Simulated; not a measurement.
# Simulated STM of Rh(100)-p(2x2)-Gd, top site, part 2 of 2

Wanted: filled- and empty-state images of Rh(100)-p(2x2)-Gd, top site.

Plane-wave DFT, PBE, built-in PAW (the session's first sound run).

So far, work function, upper face (eV): step 2 (relaxing the slab, PBE) 2.46; step 3 (images and spectra, PBE) 2.43; step 4 (another functional: hamiltonian.xc = "lda") 2.66.

### 5. Another functional: hamiltonian.xc = "r2scan"

This step: plane-wave DFT, r2SCAN, built-in PAW; Tersoff-Hamann images, but for the change named below.

The geometry is kept and the functional is r2SCAN; other changes against the main runs: but for the change named below files and cutoff 420 → 500.

input.yaml

```yaml
crystal:
  lattice:
    - [5.374011537, 0.0, 0.0]
    - [0.0, 5.374011537, 0.0]
    - [0.0, 0.0, 26.1469371912]
  atoms:
    - { symbol: Rh, position: [0.25, 0.25, 0.3250858767] }
    - { symbol: Rh, position: [0.25, 0.75, 0.3250858767] }
    - { symbol: Rh, position: [0.75, 0.25, 0.3250858767] }
    - { symbol: Rh, position: [0.75, 0.75, 0.3250858767] }
    - { symbol: Rh, position: [0.0, 0.0, 0.3977521315] }
    - { symbol: Rh, position: [0.0, 0.5, 0.3977521315] }
    - { symbol: Rh, position: [0.5, 0.0, 0.3977521315] }
    - { symbol: Rh, position: [0.5, 0.5, 0.3977521315] }
    - { symbol: Rh, position: [0.2549870847, 0.2549870847, 0.4720488624] }
    - { symbol: Rh, position: [0.2549870847, 0.7450129153, 0.4720488624] }
    - { symbol: Rh, position: [0.7450129153, 0.2549870847, 0.4720488624] }
    - { symbol: Rh, position: [0.7450129153, 0.7450129153, 0.4720488624] }
    - { symbol: Rh, position: [0.0, 0.0, 0.5387690956] }
    - { symbol: Rh, position: [0.0, 0.5, 0.5469541768] }
    - { symbol: Rh, position: [0.5, 0.0, 0.5469541768] }
    - { symbol: Rh, position: [0.5, 0.5, 0.5463057511] }
    - { symbol: Gd, position: [0.0, 0.0, 0.6269042054], spin: 7.0 }
magnetization:
  spin_polarized: true
kpoints:
  mp_grid: { grid: [12, 12, 1] }
hamiltonian:
  xc: r2scan
scf:
  occupations: { method: fermi_dirac, width: 0.05 }
  convergence: { dr2_threshold: 1.0e-09 }
  n_extra_bands: 33
efield:
  axis: 3
  dipole_correction: true
  ramp_position: 0.97
  ramp_width: 0.06
output:
  band_densities: [{ e_range: [-0.4, 0] }, { e_range: [0, 0.4] }]
  write_potential: true
  write_density: true
  volumetric_format: npy
```

Run with:

```sh
$ dft run input.yaml --threads 4 --pin off --max-ram 12288MiB --backend cpu --events-out ev --progress --plain --runs-dir out
```

Wall time 1.9 h (4 threads of Arm Neoverse V1, shared host); peak memory 11 GiB; 7.4 h of CPU time.

This step gave:

| Item | Value |
| --- | --- |
| energy at zero smearing | -111982.5038 eV |
| total moment | 8.345 μB |
| work function, upper face | 2.403 eV |
| work function, lower face | 5.059 eV |
| dipole along the normal | 0.4240 e·Å |
| decay constant at -0.4 V | 0.8007 Å⁻¹ |
| decay constant at +0.4 V | 0.7480 Å⁻¹ |
| step between the vacuum levels | -2.656 eV |

Site moment by atom:

```csv
atom,site moment (μB)
Rh1,0.47
Rh2,0.47
Rh3,0.47
Rh4,0.47
Rh5,0.22
Rh6,0.20
Rh7,0.20
Rh8,0.21
Rh9,-0.13
Rh10,-0.13
Rh11,-0.13
Rh12,-0.13
Rh13,-0.20
Rh14,-0.37
Rh15,-0.37
Rh16,-0.39
Gd17,6.90
```

The work function comes to 2.40 eV, -0.03 eV from the first level.

### 6. Varying the input

This step: plane-wave DFT, PBE, built-in PAW; Tersoff-Hamann images.

A run with a changed input: it repeats the earlier run that gave the images with kpoints.mp_grid.grid from [12, 12, 1] to [3, 3, 1]; its output block differs too.

input.yaml, as its differences from that of step 5:

```diff
@@ -26,5 +26,5 @@
 kpoints:
-  mp_grid: { grid: [12, 12, 1] }
+  mp_grid: { grid: [3, 3, 1] }
 hamiltonian:
-  xc: r2scan
+  xc: pbe
 scf:
```

Run time: 82 s. Hardware: 4 threads; peak memory 2.9 GiB; 5.4 min of CPU time.

```csv
quantity,this run,earlier run,difference
"work function, upper face (eV)",2.634,2.432,0.20
"work function, lower face (eV)",5.230,5.103,0.13
dipole along the normal (e·Å),0.4143,0.4264,-0.012
total moment (μB),4.074,6.848,-2.8
decay constant at -0.4 V (Å⁻¹),0.7811,0.7781,0.0030
decay constant at +0.4 V (Å⁻¹),0.7755,0.7129,0.063
```

What moves beyond 0.01 in its unit (for the dipole 0.5 % and 5e-5 e·Å): total moment (-2.77 μB), work function, upper face (+0.202 eV), work function, lower face (+0.127 eV), decay constant at +0.4 V (+0.0626 Å⁻¹) and dipole along the normal (-0.0121 e·Å).

The change shows in the results, which are not taken further.

### 7. Varying the input

Another changed input: it repeats the earlier run that gave the images with total_charge to -1; its output block differs too.

input.yaml, as its differences from that of step 6:

```diff
@@ -26,3 +26,3 @@
 kpoints:
-  mp_grid: { grid: [3, 3, 1] }
+  mp_grid: { grid: [12, 12, 1] }
 hamiltonian:
@@ -43 +43,2 @@
   volumetric_format: npy
+total_charge: -1
```

The job ended after 0.03 s (4 threads; peak memory 0.032 GiB).

The program refused the input before any cycle.

The program's message: “Error: efield: with total_charge ≠ 0 without external_charges — the saw-weighted dipole of a charged cell depends on the ramp position (the isolated-slab reference a dipole correction restores does no …”

### 8. What came out

```json
{
 "work function": "2.43 eV",
 "filled states, sample bias -0.05 V, setpoint the mean density at 4 Å": "corrugation 0.67 Å, highest over Gd",
 "filled states, sample bias -0.4 V, setpoint the mean density at 4 Å": "corrugation 0.88 Å, highest over Gd",
 "filled states, sample bias -1.2 V, setpoint the mean density at 4 Å": "corrugation 0.90 Å, highest over Gd",
 "empty states, sample bias +0.05 V, setpoint the mean density at 4 Å": "corrugation 0.98 Å, highest over Gd",
 "empty states, sample bias +0.4 V, setpoint the mean density at 4 Å": "corrugation 0.87 Å, highest over Gd",
 "empty states, sample bias +1.2 V, setpoint the mean density at 4 Å": "corrugation 0.85 Å, highest over Gd"
}
```

The bright spots lie over Gd in the filled states and over Gd in the empty states, with corrugations from 0.67 to 0.98 Å. Between 3 and 5 Å the density falls as exp(−2κz) with κ from 0.60 to 0.84 Å⁻¹, so the current drops by a factor of 3.3 to 5.3 per ångström. A spin-polarised tip changes the corrugation; over all biases run the largest change is from 0.87 to 0.90 Å. Windows of 0.1 eV or less hold few states of the mesh, so their images are sensitive to sampling. The Tersoff-Hamann model takes an s-wave tip and leaves out forces between tip and sample. Images nearer than 3 Å are at the edge of what it can describe. The in-plane cell was held at the value typed in, not relaxed. The magnetic order is the one reached from the typed start; other orders were not compared. Spin-orbit coupling is left out, which matters for the bands of elements this heavy.

[Logs are printed without paths, hosts, clocks, repeated set-up lines and the standing remarks that a program may print on its own settings, such as how far it seeks lower states.]

[Hosts, paths, dates, database ids (printed as entryN), source tags and the programs' standing remarks are cut or masked in the printed files.]
